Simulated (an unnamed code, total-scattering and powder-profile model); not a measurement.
**What does this PDF say?**

The sample is crystalline Ti2ZnSi2. Simulated PDF in the usual small-box form: Gaussian pair peaks weighted by bi bj/⟨b⟩² (atomic numbers for X-rays), the baseline −4πρ₀r, resolution damping and a Fourier cut at Qmax. Settings: X-ray weights (bi = Z), Uiso Zn 0.0083, Ti 0.0081, Si 0.0085 Å², Qmax 24 Å⁻¹, Qdamp 0.02 Å⁻¹, Qbroad 0.02 Å⁻¹, δ₂ 0 Å², r up to 20.0 Å.

```text
 0.90  -0.63   1.00  -0.70   1.10  -0.77   1.20  -0.83
 1.30  -0.91   1.40  -0.97   1.50  -1.04   1.60  -1.11
 1.70  -1.18   1.80  -1.25   1.90  -1.32   2.00  -1.37
 2.10  -1.36   2.20  -1.23   2.30  -0.86   2.40   0.06
 2.50   1.05   2.60   0.86   2.70  -0.20   2.80  -0.47
 2.90   0.33   3.00   1.38   3.10   2.58   3.20   3.89
 3.30   4.10   3.40   2.26   3.50  -0.38   3.60  -1.99
 3.70  -2.47   3.80  -2.47   3.90  -1.91   4.00  -0.36
 4.10   1.70   4.20   2.45   4.30   0.96   4.40  -1.22
 4.50  -2.48   4.60  -2.58   4.70  -1.69   4.80  -0.44
 4.90  -0.15   5.00  -1.03   5.10  -1.26   5.20   0.52
 5.30   2.39   5.40   1.56   5.50  -1.09   5.60  -2.46
 5.70  -1.18   5.80   2.28   5.90   5.44   6.00   4.82
 6.10   0.99   6.20  -1.93   6.30  -2.37   6.40  -1.54
 6.50   0.23   6.60   2.56   6.70   3.35   6.80   1.47
 6.90  -1.06   7.00  -2.16   7.10  -2.09   7.20  -2.02
 7.30  -2.62   7.40  -3.23   7.50  -2.78   7.60  -1.87
 7.70  -1.33   7.80  -0.32   7.90   1.40   8.00   2.27
 8.10   1.51   8.20   1.39   8.30   3.34   8.40   4.12
 8.50   1.67   8.60  -0.91   8.70  -1.51   8.80  -0.80
 8.90   0.97   9.00   2.71   9.10   2.82   9.20   1.94
 9.30   0.83   9.40  -1.15   9.50  -3.42   9.60  -4.40
 9.70  -4.15   9.80  -3.35   9.90  -1.92  10.00  -0.29
10.10   0.37  10.20  -0.27  10.30  -1.42  10.40  -1.69
10.50  -0.08  10.60   3.19  10.70   5.94  10.80   5.37
10.90   1.94  11.00  -0.86  11.10  -1.25  11.20  -0.50
11.30  -0.29  11.40  -0.51  11.50  -0.18  11.60   0.58
11.70   1.56  11.80   2.42
```
(pairs of r in Å and G in Å⁻²)

Q: Which pairs make the first peaks, at what distances and how many?

| maximum (Å) | G (Å⁻²) | heaviest pairs near it |
| --- | --- | --- |
| 2.54 | 1.2 | Ti–Si 2.542 Å, 4 per Ti on average |
| 3.26 | 4.3 | Zn–Ti 3.329 Å, 8 per Zn on average; Zn–Si 3.160 Å, 8 per Zn on average |
| 4.18 | 2.5 | Ti–Si 4.278 Å, 4 per Ti on average; Ti–Ti 4.168 Å, 4 per Ti on average; Zn–Zn 4.168 Å, 4 per Zn on average |

Weights bi bj/⟨b⟩² an atom pair: Zn–Zn 2.16, Zn–Ti 1.59, Zn–Si 1.01, Ti–Ti 1.16, Ti–Si 0.74, Si–Si 0.47.

Further pairs under 3.3 Å, not among the heaviest above: Si–Si 2.280 Å, 1 per Si; Ti–Ti 2.947 Å, 4 per Ti.

Below the shortest distance G follows −4πρ₀r with ρ₀ = 0.0554 Å⁻³, a slope of -0.697 Å⁻³. The cut at Qmax adds ripples of period 2π/Qmax = 0.26 Å.

The structure:

Space group I4/mmm (no. 139), a = 4.1677 Å, c = 10.3851 Å.

| site | atom | x | y | z |
| --- | --- | --- | --- | --- |
| 2b | Zn | 1/2 | 1/2 | 0 |
| 4d | Ti | 1/2 | 0 | 1/4 |
| 4e | Si | 0 | 0 | 0.1098 |

A made-up structure: cell and coordinates come from a PBE relaxation of a made-up starting structure.

Run time: 35 s on 4 threads of Arm Neoverse V1, shared host (unnamed code, cell relaxation, PBE, Ti2ZnSi2, 5 atoms, k-mesh 10×10×10, cutoff 420 eV).

[Logs are printed without paths, hosts, clocks, repeated set-up lines and the standing remarks that a program may print on its own settings, such as how far it seeks lower states.]

[A formula made up here can match a known compound.]
